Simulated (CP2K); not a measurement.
**Core excitations of pyrazole**

Where do the core excitations of pyrazole lie (N K edge), and which settings decide that?

Main program and level: CP2K 2026.2; linear-response TDDFT with core-valence separation, all-electron GAPW.

## Step 1: Starting point

Bond lengths: C1–C2 1.407 Å, C2–N3 1.335 Å, N3–N4 1.344 Å, C1–C5 1.374 Å, N4–C5 1.365 Å, C1–H6 1.080 Å, C2–H7 1.082 Å, N4–H8 1.015 Å, C5–H9 1.080 Å. Angles: C1–C2–N3 112.4°, C1–C2–H7 128.6°, N3–C2–H7 119.1°, C2–C1–C5 104.6°, C2–C1–H6 128.1°, C5–C1–H6 127.3°, C2–N3–N4 103.7°, N3–N4–C5 113.3°, N3–N4–H8 118.3°, C5–N4–H8 128.3°, C1–C5–N4 106.0°, C1–C5–H9 132.4°, N4–C5–H9 121.5°.

## Step 2: Relaxing the start structure

The start structure is a rough guess, built from the bonding pattern.

Contents of run.inp:

```
&GLOBAL
  PROJECT mol
  RUN_TYPE GEO_OPT
  PRINT_LEVEL LOW
  PREFERRED_DIAG_LIBRARY SCALAPACK
&END GLOBAL
&MOTION
  &GEO_OPT
    OPTIMIZER BFGS
    MAX_ITER 60
    MAX_FORCE 6.0E-4
    MAX_DR 6.0E-3
    RMS_DR 3.0E-3
  &END GEO_OPT
&END MOTION
&FORCE_EVAL
  &DFT
    BASIS_SET_FILE_NAME BASIS_MOLOPT_UZH
    POTENTIAL_FILE_NAME POTENTIAL_UZH
    CHARGE 0
    &MGRID
      CUTOFF 320
      REL_CUTOFF 40
    &END MGRID
    &SCF
      EPS_SCF 1.0E-6
      MAX_SCF 60
    &END SCF
    &XC
      &XC_FUNCTIONAL PBE
      &END XC_FUNCTIONAL
    &END XC
  &END DFT
  &SUBSYS
    &CELL
      ABC 12 12 12
      PERIODIC XYZ
    &END CELL
    &TOPOLOGY
      &CENTER_COORDINATES
      &END CENTER_COORDINATES
    &END TOPOLOGY
    &COORD
      C     0.155900    1.000700    0.107300
      C     1.213800    0.094600   -0.089800
      N     0.788100   -1.165600   -0.205800
      N    -0.545800   -1.063000   -0.082300
      C    -0.974200    0.218800    0.107500
      H     0.210900    2.072600    0.231500
      H     2.274800    0.299300   -0.153600
      H    -1.101000   -1.910600   -0.137900
      H    -2.022500    0.453200    0.223000
    &END COORD
    &KIND C
      BASIS_SET TZV2P-MOLOPT-PBE-GTH-q4
      POTENTIAL GTH-PBE-q4
    &END KIND
    &KIND N
      BASIS_SET TZV2P-MOLOPT-PBE-GTH-q5
      POTENTIAL GTH-PBE-q5
    &END KIND
    &KIND H
      BASIS_SET TZV2P-MOLOPT-PBE-GTH-q1
      POTENTIAL GTH-PBE-q1
    &END KIND
  &END SUBSYS
&END FORCE_EVAL
```

Launch:

```bash
$ OMP_NUM_THREADS=4 cp2k.psmp -i run.inp -o run.out
```

Numbers of over 12 decimals in the logs are rounded to 6 here.

The program printed:

```text
 [... set-up and first SCF ...]
    16 DIIS/Diag.  0.16E-06    0.6     0.00000036       -39.3059017819 -6.08E-12
  *** SCF run converged in    16 steps ***
  Electronic density on regular grids:        -26.0000000000       -0.0000000000
  Core density on regular grids:               25.9999999983       -0.0000000017
  Total charge density on r-space grids:       -0.0000000017
  Total charge density g-space grids:          -0.0000000017
  Overlap energy of the core charge distribution:               1.97611e-06
[...]
Total charge density on r-space grids:       -0.0000000015
  Total charge density g-space grids:          -0.0000000015
  Overlap energy of the core charge distribution:               1.75038e-06
  Self energy of the core charge distribution:                -95.315386
  Core Hamiltonian energy:                                     29.090693
  Hartree energy:                                              38.604810
  Exchange-correlation energy:                                -11.686652
  Total energy:                                               -39.306532
 ENERGY| Total FORCE_EVAL ( QS ) energy [hartree]            -39.306532
```

It took 2.3 min on 4 threads of Arm Neoverse V2, shared host; peak memory 1 GiB; 5.7 min of CPU time.

The optimisation converged. Bond lengths (Å): C1–C2 1.414, C1–C5 1.386, C2–N3 1.342, N3–N4 1.353, N4–C5 1.364, C–H 1.083 to 1.086, N–H 1.013.

## Step 3: N K edge, PBEh(45%), aug-cc-pVDZ

One atom of each bonding pattern is excited: N3 (bonded to C and N) and N4 (bonded to C, N and H).

Contents of run.inp:

```
&GLOBAL
  PROJECT mol
  RUN_TYPE ENERGY
  PRINT_LEVEL LOW
  PREFERRED_DIAG_LIBRARY SCALAPACK
&END GLOBAL
&FORCE_EVAL
  &DFT
    BASIS_SET_FILE_NAME EMSL_BASIS_SETS
    POTENTIAL_FILE_NAME POTENTIAL
    AUTO_BASIS RI_XAS MEDIUM
    CHARGE 0
    &MGRID
      CUTOFF 300
      REL_CUTOFF 50
      NGRIDS 5
    &END MGRID
    &QS
      METHOD GAPW
    &END QS
    &POISSON
      PERIODIC NONE
      PSOLVER WAVELET
    &END POISSON
    &SCF
      SCF_GUESS ATOMIC
      EPS_SCF 1.0E-07
      MAX_SCF 60
    &END SCF
    &XC
      &XC_FUNCTIONAL
        &HYB_GGA_XC_PBEH
          _BETA 0.45
        &END HYB_GGA_XC_PBEH
      &END XC_FUNCTIONAL
      &HF
        FRACTION 0.45
        &MEMORY
          MAX_MEMORY 6000
        &END MEMORY
      &END HF
    &END XC
    &XAS_TDP
      &DONOR_STATES
        DEFINE_EXCITED BY_INDEX
        ATOM_LIST 3 4
        STATE_TYPES 1s 1s
        N_SEARCH 5
        LOCALIZE
      &END DONOR_STATES
      TAMM_DANCOFF T
      N_EXCITED 30
      GRID N 150 200
      &KERNEL
        RI_REGION 3
        &XC_FUNCTIONAL
          &HYB_GGA_XC_PBEH
            _BETA 0.45
          &END HYB_GGA_XC_PBEH
        &END XC_FUNCTIONAL
        &EXACT_EXCHANGE
          FRACTION 0.45
        &END EXACT_EXCHANGE
      &END KERNEL
    &END XAS_TDP
    &LOCALIZE
    &END LOCALIZE
  &END DFT
  &SUBSYS
    &CELL
      ABC 13 13 13
      PERIODIC NONE
    &END CELL
    &TOPOLOGY
      &CENTER_COORDINATES
      &END CENTER_COORDINATES
    &END TOPOLOGY
    &COORD
      C     0.156918    1.002406    0.116764
      C     1.226971    0.094856   -0.062519
      N     0.796329   -1.168627   -0.196638
      N    -0.549344   -1.065797   -0.103101
      C    -0.982923    0.213603    0.086283
      H     0.205362    2.076269    0.250846
      H     2.292598    0.298327   -0.099677
      H    -1.110538   -1.906111   -0.175523
      H    -2.035372    0.455073    0.183564
    &END COORD
    &KIND C
      BASIS_SET aug-cc-pVDZ
      POTENTIAL ALL
    &END KIND
    &KIND N
      BASIS_SET aug-cc-pVDZ
      POTENTIAL ALL
    &END KIND
    &KIND H
      BASIS_SET aug-cc-pVDZ
      POTENTIAL ALL
    &END KIND
  &END SUBSYS
&END FORCE_EVAL
```

The program printed:

```text
[banner, memory and clock lines left out]
 [... set-up lines ...]
 [... banner ...]
 TOTAL NUMBERS AND MAXIMUM NUMBERS
  Total number of            - Atomic kinds:                                   3
                             - Atoms:                                          9
                             - Shell sets:                                    60
                             - Shells:                                        65
                             - Primitive Cartesian functions:                113
                             - Cartesian basis functions:                    161
                             - Spherical basis functions:                    151
  Maximum angular momentum of the orbital basis functions:                     2
 SCF PARAMETERS         Density guess:                                    ATOMIC
                        max_scf:                                              60
                        max_scf_history:                                       0
                        max_diis:                                              4
                        eps_scf:                                        1.00E-07
                        eps_scf_history:                                0.00E+00
                        eps_diis:                                       1.00E-01
                        eps_eigval:                                     1.00E-05
                        level_shift [a.u.]:                             0.000000
                        Mixing method:                           DIRECT_P_MIXING
                        No outer SCF
 Extrapolation method: initial_guess
 Number of electrons:                                                         36
 Number of occupied orbitals:                                                 18
 Number of molecular orbitals:                                                18
 Number of orbital functions:                                                151
 Number of independent orbital functions:                                    151
 SCF WAVEFUNCTION OPTIMIZATION
  Step     Update method      Time    Convergence         Total energy    Change
     1 P_Mix/Diag. 0.40E+00    4.7     0.46657067      -227.6050097408 -2.28E+02
     2 P_Mix/Diag. 0.40E+00    1.4     0.28217249      -226.7694890600  8.36E-01
     3 P_Mix/Diag. 0.40E+00    1.4     0.20805891      -226.3851393019  3.84E-01
     4 P_Mix/Diag. 0.40E+00    1.3     0.14777227      -226.1991804768  1.86E-01
     5 P_Mix/Diag. 0.40E+00    1.3     0.10253785      -226.1042012943  9.50E-02
     6 P_Mix/Diag. 0.40E+00    1.3     0.07023950      -226.0533676466  5.08E-02
     7 DIIS/Diag.  0.28E-02    1.4     0.06313059      -226.0251547520  2.82E-02
     8 DIIS/Diag.  0.31E-03    1.4     0.00066149      -225.9862616937  3.89E-02
     9 DIIS/Diag.  0.15E-03    1.4     0.00025414      -225.9862620344 -3.41E-07
    10 DIIS/Diag.  0.74E-04    1.4     0.00005782      -225.9862620880 -5.36E-08
    11 DIIS/Diag.  0.20E-04    1.4     0.00002251      -225.9862620929 -4.97E-09
    12 DIIS/Diag.  0.13E-04    1.4     0.00000809      -225.9862620934 -5.09E-10
    13 DIIS/Diag.  0.44E-05    1.3     0.00000453      -225.9862620936 -1.66E-10
    14 DIIS/Diag.  0.25E-05    1.4     0.00000114      -225.9862620936 -1.81E-11
    15 DIIS/Diag.  0.61E-06    1.4     0.00000037      -225.9862620936 -2.39E-12
    16 DIIS/Diag.  0.40E-06    1.4     0.00000021      -225.9862620936 -1.14E-13
    17 DIIS/Diag.  0.55E-07    1.4     0.00000004      -225.9862620936 -5.68E-14
  *** SCF run converged in    17 steps ***
  Electronic density on regular grids:        -26.6581734946        9.3418265054
  Core density on regular grids:               36.0000000000       -0.0000000000
  Hard and soft densities (Lebedev):         -185.8098222092     -176.4679954624
  Total Rho_soft + Rho1_hard - Rho1_soft      -36.0000002414
  Total charge density (r-space):              -0.0000002414
  Total Rho_soft + Rho0_soft (g-space):        -0.0000002911
  Overlap energy of the core charge distribution:               6.12626e-06
  Self energy of the core charge distribution:               -188.579289
  Core Hamiltonian energy:                                    -34.923731
  Hartree energy:                                              70.927956
  Exchange-correlation energy:                                 -7.152016
  Hartree-Fock Exchange energy:                               -13.556546
  GAPW| Exc from hard and soft atomic rho1:                   -10.589530
  GAPW| local Eh = 1 center integrals:                        -42.113113
  Total energy:                                              -225.986262
  !===========================================================================!
  !                              XAS TDP                                      !
  !    Starting TDDFPT driven X-rays absorption spectroscopy calculations     !
  !===========================================================================!
  # Create and initialize the XAS_TDP environment
 LOCALIZE| The spread relative to a set of orbitals is computed
 LOCALIZE| Orbitals to be localized: Those with index between          1 and        5
 LOCALIZE| Spread defined by the Berry phase operator
 LOCALIZE| Optimal unitary transformation generated by Jacobi algorithm
  XAS_TDP| Reference calculation: Restricted Closed-Shell Kohn-Sham
  XAS_TDP| Tamm-Dancoff Approximation (TDA): On
  XAS_TDP| Transition Dipole Representation: VELOCITY
  XAS_TDP| EPS_PGF_XAS: 1.0E-05 (= EPS_PGF_ORB)
  XAS_TDP| EPS_FILTER: 1.0E-10
  XAS_TDP| Radial Grid(s) Info: Kind,  na,  nr
                                   N, 150, 200
  XAS_TDP| RI Region's Radius:  3.00 Ang
  XAS_TDP| XC Kernel Functional(s) used for the kernel:
 [... set-up lines ...]
  XAS_TDP| Exact Exchange Kernel: Yes
  EXACT_EXCHANGE| Scale: 0.450
  EXACT_EXCHANGE| Potential : Coulomb
  EXACT_EXCHANGE| EPS_SCREENING: 1.0E-08
  XAS_TDP| Overlap matrix occupation:  1.00
  # Localizing core orbitals for better identification
    Spread Functional     sum_in -w_i ln(|z_in|^2)    sum_in w_i(1-|z_in|^2)
                          sum_in w_i(1-|z_in|^2)/n
    Initial Spread (Berry) :                 0.4413658450        0.4409303887
                                             0.0881860777
    Localization by iterative Jacobi rotation
    Localization  for spin   1 converged in      2 iterations
    Spread Functional     sum_in -w_i ln(|z_in|^2)    sum_in w_i(1-|z_in|^2)
                          sum_in w_i(1-|z_in|^2)/n
    Total Spread (Berry) :                   0.4370881873        0.4366619427
                                             0.0873323885
  # Diagonalize localized MOs wrt the KS matrix in the subspace of each excited
    atom for better donor state identification.
  # Assign the relevant subset of the    5  lowest energy MOs to excited atoms
                    Associated    Associated        Distance to   MO spread (Ang^2)
  Spin  MO index    atom index     atom kind    MO center (Ang)   -w_i ln(|z_ij|^2)
     1         1             4             N          1.811E-05           1.985E-02
     1         2             3             N          2.069E-04           1.984E-02
  # Integrating the xc kernel on the atomic grids ...
      Excited atom, natoms in RI_REGION:
                 3                    7
                 4                    7
  # Computing the RI 3-center Coulomb integrals ...
  # Computing the RI 3-center Exchange integrals for batch    1(/   1) of 2 atoms of kind: N
  # Start of calculations for donor state of type 1s for atom   3 of kind N
    The following localized MO(s) have been associated with the donor state(s)
    based on the overlap with the components of a minimal STO basis:
                                             Spin   MO index     overlap(sum)
                                                1          2          0.99165
    The next best overlap for spin 1 is 0.00000 for MO with index    1
    Mulliken population analysis retricted to the associated MO(s) yields:
                                                  Spin  MO index     charge
                                                     1         2      0.991
    Calculations done:
    First singlet XAS excitation energy (eV):                396.112573
  # Start of calculations for donor state of type 1s for atom   4 of kind N
    The following localized MO(s) have been associated with the donor state(s)
    based on the overlap with the components of a minimal STO basis:
                                             Spin   MO index     overlap(sum)
                                                1          1          0.99155
    The next best overlap for spin 1 is 0.00000 for MO with index    1
    Mulliken population analysis retricted to the associated MO(s) yields:
                                                  Spin  MO index     charge
                                                     1         1      0.991
    Calculations done:
    First singlet XAS excitation energy (eV):                398.287891
  !===========================================================================!
  !     End of TDDFPT driven X-rays absorption spectroscopy calculations      !
  !===========================================================================!
 ENERGY| Total FORCE_EVAL ( QS ) energy [hartree]           -225.986262
```

Wall time 33 s (4 threads); peak memory 1.7 GiB.

151 basis functions. The leading line of an atom is its first one with 35 % of the strongest within 2.5 eV of its lowest line over the strength cut. The first lines with a strength over 0.0015, states within 0.01 eV together:

| atom | energy (eV) | states | strength, one atom |
| --- | --- | --- | --- |
| N3 (bonded to C and N) | 396.11 | 1 | 0.0512 |
|  | 399.35 | 1 | 0.0042 |
|  | 400.15 | 1 | 0.0040 |
|  | 400.34 | 1 | 0.0037 |
|  | 400.67 | 1 | 0.0116 |
|  | 401.30 | 1 | 0.0101 |
|  | 401.68 | 1 | 0.0195 |
| N4 (bonded to C, N and H) | 398.29 | 1 | 0.0358 |
|  | 399.86 | 1 | 0.0155 |
|  | 402.38 | 1 | 0.0049 |
|  | 402.44 | 1 | 0.0030 |
|  | 402.71 | 1 | 0.0042 |
|  | 403.12 | 1 | 0.0182 |
|  | 403.42 | 1 | 0.0213 |

On this uncorrected scale the thresholds (GW2X ionisation energy less its shift, from the run below) lie at N3 401.1 and N4 402.6 eV; lines above them are discretised continuum.

Broadened with Gaussians of full width 0.5 eV, alike atoms added (oscillator strength per eV; rows of zeros left out):

| E (eV) | sum | N3 | N4 |
| --- | --- | --- | --- |
| 395.50 | 0.002 | 0.002 | 0.000 |
| 395.75 | 0.022 | 0.022 | 0.000 |
| 396.00 | 0.083 | 0.083 | 0.000 |
| 396.25 | 0.078 | 0.078 | 0.000 |
| 396.50 | 0.018 | 0.018 | 0.000 |
| 396.75 | 0.001 | 0.001 | 0.000 |
| 397.75 | 0.003 | 0.000 | 0.003 |
| 398.00 | 0.027 | 0.000 | 0.027 |
| 398.25 | 0.066 | 0.000 | 0.066 |
| 398.50 | 0.041 | 0.000 | 0.041 |
| 398.75 | 0.007 | 0.000 | 0.006 |
| 399.00 | 0.002 | 0.002 | 0.000 |
| 399.25 | 0.007 | 0.007 | 0.001 |
| 399.50 | 0.013 | 0.006 | 0.007 |
| 399.75 | 0.029 | 0.003 | 0.026 |
| 400.00 | 0.032 | 0.009 | 0.023 |
| 400.25 | 0.023 | 0.018 | 0.005 |
| 400.50 | 0.024 | 0.024 | 0.000 |
| 400.75 | 0.023 | 0.023 | 0.000 |
| 401.00 | 0.015 | 0.015 | 0.000 |
| 401.25 | 0.025 | 0.024 | 0.001 |
| 401.50 | 0.040 | 0.038 | 0.002 |
| 401.75 | 0.040 | 0.037 | 0.003 |
| 402.00 | 0.018 | 0.013 | 0.005 |
| 402.25 | 0.021 | 0.007 | 0.014 |
| 402.50 | 0.031 | 0.011 | 0.020 |
| 402.75 | 0.029 | 0.009 | 0.020 |
| 403.00 | 0.045 | 0.007 | 0.038 |
| 403.25 | 0.065 | 0.007 | 0.058 |
| 403.50 | 0.054 | 0.008 | 0.046 |
| 403.75 | 0.035 | 0.015 | 0.020 |
| 404.00 | 0.039 | 0.027 | 0.013 |
| 404.25 | 0.037 | 0.022 | 0.015 |
| 404.50 | 0.034 | 0.015 | 0.019 |
| 404.75 | 0.022 | 0.007 | 0.015 |
| 405.00 | 0.016 | 0.005 | 0.012 |
| 405.25 | 0.032 | 0.009 | 0.024 |
| 405.50 | 0.033 | 0.007 | 0.026 |
| 405.75 | 0.012 | 0.003 | 0.010 |
| 406.00 | 0.004 | 0.001 | 0.003 |
| 406.25 | 0.004 | 0.001 | 0.003 |
| 406.50 | 0.012 | 0.005 | 0.007 |
| 406.75 | 0.028 | 0.016 | 0.012 |
| 407.00 | 0.025 | 0.017 | 0.008 |

## Step 4: GW2X correction, N K edge

Changed: GW2X switched on. The orbitals of the earlier run with this functional and basis are copied in, so most of the SCF is skipped.

run.inp: that of step 3 with these lines changed.

```diff
@@ -25,3 +25,3 @@
     &SCF
-      SCF_GUESS ATOMIC
+      SCF_GUESS RESTART
       EPS_SCF 1.0E-07
@@ -64,2 +64,4 @@
       &END KERNEL
+      &GW2X
+      &END GW2X
     &END XAS_TDP
```

The program printed:

```text
 [... SCF ...]
 Total energy:                                              -225.986262
 [...]
  # Start of calculations for donor state of type 1s for atom   3 of kind N
    The following localized MO(s) have been associated with the donor state(s)
    based on the overlap with the components of a minimal STO basis:
                                             Spin   MO index     overlap(sum)
                                                1          2          0.99165
    The next best overlap for spin 1 is 0.00000 for MO with index    1
    Mulliken population analysis retricted to the associated MO(s) yields:
                                                  Spin  MO index     charge
                                                     1         2      0.991
    - GW2X correction for donor MO with spin  1 and MO index    2:
                             iteration                convergence (eV)
                                     1                       13.758629
                                     2                        4.025892
                                     3                        0.113301
                                     4                        0.000073
      Final GW2X shift for this donor MO (eV):   4.892627
    Calculations done:
    First singlet XAS excitation energy (eV):                401.005203
    Ionization potentials for XPS (GW2X):                    405.957391
  # Start of calculations for donor state of type 1s for atom   4 of kind N
    The following localized MO(s) have been associated with the donor state(s)
    based on the overlap with the components of a minimal STO basis:
                                             Spin   MO index     overlap(sum)
                                                1          1          0.99155
    The next best overlap for spin 1 is 0.00000 for MO with index    1
    Mulliken population analysis retricted to the associated MO(s) yields:
                                                  Spin  MO index     charge
                                                     1         1      0.991
    - GW2X correction for donor MO with spin  1 and MO index    1:
                             iteration                convergence (eV)
                                     1                       14.267098
                                     2                        3.641783
                                     3                        0.082453
                                     4                        0.000035
      Final GW2X shift for this donor MO (eV):   4.775567
    Calculations done:
    First singlet XAS excitation energy (eV):                403.063460
    Ionization potentials for XPS (GW2X):                    407.375885
  !===========================================================================!
  !     End of TDDFPT driven X-rays absorption spectroscopy calculations      !
  !===========================================================================!
 ENERGY| Total FORCE_EVAL ( QS ) energy [hartree]           -224.813828
```

The job ended after 12 s (4 threads; peak memory 1.7 GiB; 32 s of CPU time).

The closing ENERGY line (-224.814 Ha) differs from the SCF total energy (-225.986 Ha); it is printed after the GW2X step and isn't used here.

Against PBEh(45%) in aug-cc-pVDZ, the leading lines move by +4.89 eV (N3, to 401.00) and +4.77 eV (N4, to 403.06).

| atom | GW2X shift (eV) | core ionisation energy (eV) | leading line (eV) | term value (eV) |
| --- | --- | --- | --- | --- |
| N3 | 4.89 | 405.96 | 401.00 | 4.96 |
| N4 | 4.78 | 407.38 | 403.06 | 4.32 |

(Continued in part 2 of 2.)

[Banner, clock and machine lines of the logs are left out without a mark of their own.]

[Logs are printed without paths, hosts, clocks, repeated set-up lines and the standing remarks that a program may print on its own settings, such as how far it seeks lower states.]

[Hosts, paths, dates, database ids (printed as entryN), source tags and the programs' standing remarks are cut or masked in the printed files.]
